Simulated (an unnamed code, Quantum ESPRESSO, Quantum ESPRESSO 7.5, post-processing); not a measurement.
# Li chain with one atom pushed 0.5 Å aside at constant bond length: ballistic transmission

Aim: the zero-bias transmission with pwcond for this junction: Li chain with one atom pushed 0.5 Å aside at constant bond length.

Method: plane-wave DFT, PBE, GBRV ultrasoft pseudopotentials (cross-check by the unnamed code with PAW datasets), in Quantum ESPRESSO 7.5.

Most raw output is cut from this account.

## (1) The starting structure

The cell holds 11 atoms: 11 Li. Its edges and angles: a = 7.500 Å, b = 7.500 Å, c = 32.365 Å, α = 90.0°, β = 90.0°, γ = 90.0°. Regions: left lead, 5 atoms (5 Li); channel, 1 atom (1 Li); right lead, 5 atoms (5 Li). Vacuum lies along a and b. The structure is stacked along c, and the current runs across the ab planes.

As a file:

```cif
data_structure
_symmetry_space_group_name_H-M 'P 1'
_symmetry_Int_Tables_number 1
_cell_length_a 7.5000
_cell_length_b 7.5000
_cell_length_c 32.3646
_cell_angle_alpha 90.000
_cell_angle_beta 90.000
_cell_angle_gamma 90.000
_cell_volume 1820.51
loop_
_atom_site_label
_atom_site_type_symbol
_atom_site_fract_x
_atom_site_fract_y
_atom_site_fract_z
_atom_site_occupancy
Li1 Li 0.50000 0.50000 0.00000 1
Li2 Li 0.50000 0.50000 0.09115 1
Li3 Li 0.50000 0.50000 0.18230 1
Li4 Li 0.50000 0.50000 0.27345 1
Li5 Li 0.50000 0.50000 0.36460 1
Li6 Li 0.56667 0.50000 0.45443 1
Li7 Li 0.50000 0.50000 0.54426 1
Li8 Li 0.50000 0.50000 0.63540 1
Li9 Li 0.50000 0.50000 0.72655 1
Li10 Li 0.50000 0.50000 0.81770 1
Li11 Li 0.50000 0.50000 0.90885 1
```

## (2) SCF with pw.x

One periodic cell holds a stretch of lead, the junction and more lead; the atoms stay as built.

File scf.in:

```
&control
  prefix = 'scf'
  outdir = './out'
  pseudo_dir = './pseudo'
  calculation = 'scf'
  tprnfor = .true.
/
&system
  ibrav = 0
  nat = 11
  ntyp = 1
  ecutwfc = 34
  ecutrho = 170
  occupations = 'smearing'
  smearing = 'mv'
  degauss = 0.01
/
&electrons
  conv_thr = 1e-07
  mixing_beta = 0.25
  electron_maxstep = 120
  mixing_mode = 'local-TF'
/
ATOMIC_SPECIES
  Li  6.9400  li_pbe_v1.4.uspp.F.UPF
CELL_PARAMETERS angstrom
  7.50000000000000 0.00000000000000 0.00000000000000
  0.00000000000000 7.50000000000000 0.00000000000000
  0.00000000000000 0.00000000000000 32.36463670404265
ATOMIC_POSITIONS crystal
  Li  0.500000000000 0.500000000000 0.000000000000
  Li  0.500000000000 0.500000000000 0.091148868037
  Li  0.500000000000 0.500000000000 0.182297736074
  Li  0.500000000000 0.500000000000 0.273446604111
  Li  0.500000000000 0.500000000000 0.364595472148
  Li  0.566666667000 0.500000000000 0.454425565982
  Li  0.500000000000 0.500000000000 0.544255659815
  Li  0.500000000000 0.500000000000 0.635404527852
  Li  0.500000000000 0.500000000000 0.726553395889
  Li  0.500000000000 0.500000000000 0.817702263926
  Li  0.500000000000 0.500000000000 0.908851131963
K_POINTS automatic
  1 1 3 0 0 0
```

On the command line:

```console
OMP_NUM_THREADS=1 mpirun -n 2 pw.x -nk 1 -in scf.in > scf.out
```

This step gave:

| Item | Value |
| --- | --- |
| free energy | -2155.3110 eV |
| Fermi energy | -2.795 eV |

The run needed 19 iterations to bring the estimated error under 1e-07 Ry; the largest force on any atom, held or free, is 0.09 eV/Å.

## (3) The open system

prefixt takes both regions from one run: the lead from 0 to bdl, the scattering region from bdl to bds (units of alat). ikind = 1 puts the same lead on both sides. The program's T_tot counts both spins in a run without spin; the tables below give T per spin.

File cond.in:

```
&inputcond
  outdir = './out'
  prefixt = 'scf'
  tran_file = 'cond.dat'
  bdl = 0.7866666667
  bds = 4.3152848933
  ikind = 1
  ewind = 4.0
  epsproj = 1e-05
  nz1 = 7
  energy0 = 2.0
  denergy = -0.1
/
1
  0.00000000 0.00000000 1.00000000
41
```

On the command line:

```console
OMP_NUM_THREADS=1 mpirun -n 2 pwcond.x -in cond.in > cond.out
```

Read from the output:

* lead channels at the Fermi level, one spin: 1
* transmission at the Fermi level, one spin: 0.9919
* conductance: 0.9919 G₀

Per spin. Open channels against energy, zero at the Fermi level:

energy (eV), open channels and a bar:
```
    -2.00       0.00 
    -1.80       0.00 
    -1.60       0.00 
    -1.40       0.00 
    -1.20       0.00 
    -1.00       0.00 
    -0.90       0.00 
    -0.70       1.00 ###############
    -0.50       1.00 ###############
    -0.30       1.00 ###############
    -0.10       1.00 ###############
     0.00       1.00 ###############
     0.10       1.00 ###############
     0.30       1.00 ###############
     0.50       1.00 ###############
     0.70       1.00 ###############
     0.90       1.00 ###############
     1.00       1.00 ###############
     1.20       1.00 ###############
     1.40       1.00 ###############
     1.60       0.00 
     1.80       2.00 ##############################
     2.00       2.00 ##############################
```

Per spin. Transmission against energy, zero at the Fermi level:

| energy (eV) | transmission |
| --- | --- |
| -2.00 | 0 |
| -1.90 | 0 |
| -1.80 | 0 |
| -1.70 | 0 |
| -1.60 | 0 |
| -1.50 | 0 |
| -1.40 | 0 |
| -1.20 | 0 |
| -1.10 | 0 |
| -1.00 | 0 |
| -0.90 | 0 |
| -0.80 | 0 |
| -0.70 | 0.988 |
| -0.60 | 0.997 |
| -0.50 | 0.999 |
| -0.40 | 1.000 |
| -0.30 | 1.000 |
| -0.20 | 1.000 |
| -0.10 | 1.000 |
| 0.00 | 0.992 |
| 0.10 | 1.000 |
| 0.20 | 1.000 |
| 0.30 | 1.000 |
| 0.40 | 1.000 |
| 0.50 | 0.999 |
| 0.60 | 0.999 |
| 0.70 | 0.999 |
| 0.80 | 0.998 |
| 0.90 | 0.998 |
| 1.00 | 0.997 |
| 1.10 | 0.996 |
| 1.20 | 0.993 |
| 1.40 | 0.899 |
| 1.50 | 0 |
| 1.60 | 0 |
| 1.70 | 0 |
| 1.80 | 1.99 |
| 1.90 | 1.99 |
| 2.00 | 2.00 |

At no point does T exceed the number of channels.

## (4) Transmission with pwcond.x, with nz1 = 3

How much does a setting matter? One run is repeated with a change.

cond.w.in is the input of step 3 with these lines changed:

```diff
@@ -3,3 +3,3 @@
   prefixt = 'scf'
-  tran_file = 'cond.dat'
+  tran_file = 'cond.w.dat'
   bdl = 0.7866666667
@@ -9,3 +9,3 @@
   epsproj = 1e-05
-  nz1 = 7
+  nz1 = 3
   energy0 = 2.0
```

On the command line:

```console
OMP_NUM_THREADS=1 mpirun -n 2 pwcond.x -in cond.w.in > cond.w.out
```

The changed values were drawn from a wide range, not chosen for quality; the comparison shows what they did here together.

Beside the run it was changed from:

| quantity | this run | unchanged run | difference |
| --- | --- | --- | --- |
| transmission at the Fermi level, one spin | 0.9987 | 0.9919 | 0.0068 |
| lead channels at the Fermi level, one spin | 1 | 1 | 0 |

Over all energies T moves by up to 0.0068, at -0 eV.

The physical values in this table move by up to 0.69 %.

## (5) The open system, with nenergy = 0

Another try, with an input changed as a hurried user might.

cond.bad.in is the input of step 3 with these lines changed:

```diff
@@ -3,3 +3,3 @@
   prefixt = 'scf'
-  tran_file = 'cond.dat'
+  tran_file = 'cond.bad.dat'
   bdl = 0.7866666667
@@ -15,2 +15,2 @@
   0.00000000 0.00000000 1.00000000
-41
+0
```

On the command line:

```console
OMP_NUM_THREADS=1 mpirun -n 2 pwcond.x -in cond.bad.in > cond.bad.out
```

The run finished, but its numbers are not taken as the system's. The fault: no energies.

## (6) The same in the unnamed code

A second code with its own PAW datasets, on the same atoms.

Level of this step: plane-wave DFT, PBE, unnamed-code PAW (unnamed code).

File input.yaml:

```yaml
crystal:
  lattice:
    - [7.5, 0.0, 0.0]
    - [0.0, 7.5, 0.0]
    - [0.0, 0.0, 32.364636704]
  atoms:
    - { symbol: Li, position: [0.5, 0.5, 0.0] }
    - { symbol: Li, position: [0.5, 0.5, 0.091148868] }
    - { symbol: Li, position: [0.5, 0.5, 0.1822977361] }
    - { symbol: Li, position: [0.5, 0.5, 0.2734466041] }
    - { symbol: Li, position: [0.5, 0.5, 0.3645954721] }
    - { symbol: Li, position: [0.566666667, 0.5, 0.454425566] }
    - { symbol: Li, position: [0.5, 0.5, 0.5442556598] }
    - { symbol: Li, position: [0.5, 0.5, 0.6354045279] }
    - { symbol: Li, position: [0.5, 0.5, 0.7265533959] }
    - { symbol: Li, position: [0.5, 0.5, 0.8177022639] }
    - { symbol: Li, position: [0.5, 0.5, 0.908851132] }
kpoints:
  mp_grid: { grid: [1, 1, 4] }
hamiltonian:
  xc: pbe
scf:
  occupations: { method: fermi_dirac, width: 0.1 }
  convergence: { dr2_threshold: 1.0e-08 }
output:
  transmission:
    leads: [[0, 1]]
    e_range: [-2.0, 2.0]
    de: 0.05
    kmesh: [1, 1]
    reduced_basis: true
  write_potential: true
  write_density: true
  volumetric_format: npy
```

On the command line:

```console
dft run input.yaml --threads 2 --pin off --max-ram 4096MiB --backend cpu --events-out ev --progress --plain --runs-dir out
```

The job ended after 31 s (2 threads; peak memory 1 GiB).

This step gave:

| Quantity | Value |
| --- | --- |
| free energy | -2241.0764 eV |
| energy at zero smearing | -2240.9524 eV |
| smearing term TS | 0.2480 eV |
| Fermi energy | -2.772 eV |
| symmetry operations | 4 |
| transmission at the Fermi level, one spin | 0.9999 |
| step of the lead's Hamiltonian over a period | 0.2 meV |

Per spin. Transmission against energy, zero at the Fermi level:

| energy (eV) | transmission |
| --- | --- |
| -2.000 | 0 |
| -1.800 | 0 |
| -1.600 | 0 |
| -1.400 | 0 |
| -1.200 | 0 |
| -1.000 | 0 |
| -0.800 | 0 |
| -0.600 | 0.997 |
| -0.400 | 1.000 |
| -0.200 | 1.000 |
| -0.050 | 1.000 |
| 0.000 | 1.000 |
| 0.200 | 1.000 |
| 0.400 | 0.999 |
| 0.600 | 0.999 |
| 0.800 | 0.998 |
| 1.000 | 0.997 |
| 1.200 | 0.993 |
| 1.400 | 0.487 |
| 1.600 | 0 |
| 1.800 | 1.99 |
| 2.000 | 2.00 |

Per spin. The open channels by energy, zero at the Fermi level:

energy (eV), open channels and a bar:
```
    -2.00       0.00 
    -1.85       0.00 
    -1.70       0.00 
    -1.60       0.00 
    -1.45       0.00 
    -1.30       0.00 
    -1.15       0.00 
    -1.05       0.00 
    -0.90       0.00 
    -0.75       1.00 ###############
    -0.60       1.00 ###############
    -0.50       1.00 ###############
    -0.35       1.00 ###############
    -0.20       1.00 ###############
    -0.05       1.00 ###############
     0.00       1.00 ###############
     0.05       1.00 ###############
     0.20       1.00 ###############
     0.35       1.00 ###############
     0.50       1.00 ###############
     0.60       1.00 ###############
     0.75       1.00 ###############
     0.90       1.00 ###############
     1.05       1.00 ###############
     1.15       1.00 ###############
     1.30       1.00 ###############
     1.45       0.00 
     1.60       0.00 
     1.70       0.00 
     1.85       2.00 ##############################
     2.00       2.00 ##############################
```

The unnamed code finds T = 1.000 against pwcond's 0.992.

## (7) All levels side by side

All levels:

| step | T at the Fermi level (per spin) | conductance (G0) | r.m.s. T(E) from the first | CPU time of the step (s) | peak memory (GiB) |
| --- | --- | --- | --- | --- | --- |
| unnamed code | 0.9999 | - | 0 | 58.56 | 1.03 |
| pwcond | 0.9919 | 0.9919 | 0.0644 | - | - |
| pwcond, changed setting | 0.9987 | 0.9987 | 0.06439 | - | - |

Per spin. Table of transmission by energy, zero at the Fermi level:

| energy (eV) | unnamed code | pwcond | pwcond, changed setting |
| --- | --- | --- | --- |
| -2.00 | 0 | 0 | 0 |
| -1.90 | 0 | 0 | 0 |
| -1.80 | 0 | 0 | 0 |
| -1.70 | 0 | 0 | 0 |
| -1.60 | 0 | 0 | 0 |
| -1.50 | 0 | 0 | 0 |
| -1.40 | 0 | 0 | 0 |
| -1.20 | 0 | 0 | 0 |
| -1.10 | 0 | 0 | 0 |
| -1.00 | 0 | 0 | 0 |
| -0.90 | 0 | 0 | 0 |
| -0.80 | 0 | 0 | 0 |
| -0.70 | 0.990 | 0.988 | 0.988 |
| -0.60 | 0.997 | 0.997 | 0.997 |
| -0.50 | 0.999 | 0.999 | 0.999 |
| -0.40 | 1.000 | 1.000 | 1.000 |
| -0.30 | 1.000 | 1.000 | 1.000 |
| -0.20 | 1.000 | 1.000 | 1.000 |
| -0.10 | 1.000 | 1.000 | 1.000 |
| 0.00 | 1.000 | 0.992 | 0.999 |
| 0.10 | 1.000 | 1.000 | 1.000 |
| 0.20 | 1.000 | 1.000 | 1.000 |
| 0.30 | 1.000 | 1.000 | 1.000 |
| 0.40 | 0.999 | 1.000 | 1.000 |
| 0.50 | 0.999 | 0.999 | 0.999 |
| 0.60 | 0.999 | 0.999 | 0.999 |
| 0.70 | 0.999 | 0.999 | 0.999 |
| 0.80 | 0.998 | 0.998 | 0.998 |
| 0.90 | 0.998 | 0.998 | 0.998 |
| 1.00 | 0.997 | 0.997 | 0.997 |
| 1.10 | 0.995 | 0.996 | 0.996 |
| 1.20 | 0.993 | 0.993 | 0.993 |
| 1.40 | 0.487 | 0.899 | 0.899 |
| 1.50 | 0 | 0 | 0 |
| 1.60 | 0 | 0 | 0 |
| 1.70 | 0 | 0 | 0 |
| 1.80 | 1.99 | 1.99 | 1.99 |
| 1.90 | 1.99 | 1.99 | 1.99 |
| 2.00 | 2.00 | 2.00 | 2.00 |

## (8) The arithmetic

G = 0.992 × 77.48 µS = 76.9 µS a cell, a resistance of 13.0 kΩ.

## (9) What came out

```json
{"conductance from T at the Fermi level, a cell (G₀ = 2e²/h)": "0.992 G₀", "lead channels per spin": "1.00", "the same conductance by the unnamed code": "1.000 G₀"}
```

In words: The junction conducts 0.992 G₀ a cell at the Fermi level (PBE, GBRV ultrasoft). At the Fermi level the junction passes 99 % of what the leads offer, nearly all. At the Fermi level pwcond and the unnamed code differ by 0.80 %, a close match. Over -2 to 2 eV, T lies between 0 and 2.0 per spin. The geometry is as built, not relaxed, and the leads are short.

[Logs are printed without paths, hosts, clocks, repeated set-up lines and the standing remarks that a program may print on its own settings, such as how far it seeks lower states.]

[Hosts, paths, dates, database ids (printed as entryN), source tags and the programs' standing remarks are cut or masked in the printed files.]

[Maps of the electrostatic potential energy from the unnamed code leave out the sawtooth potential of an applied field or a dipole correction, so their vacuum need not be flat; planar profiles and work functions include it.]
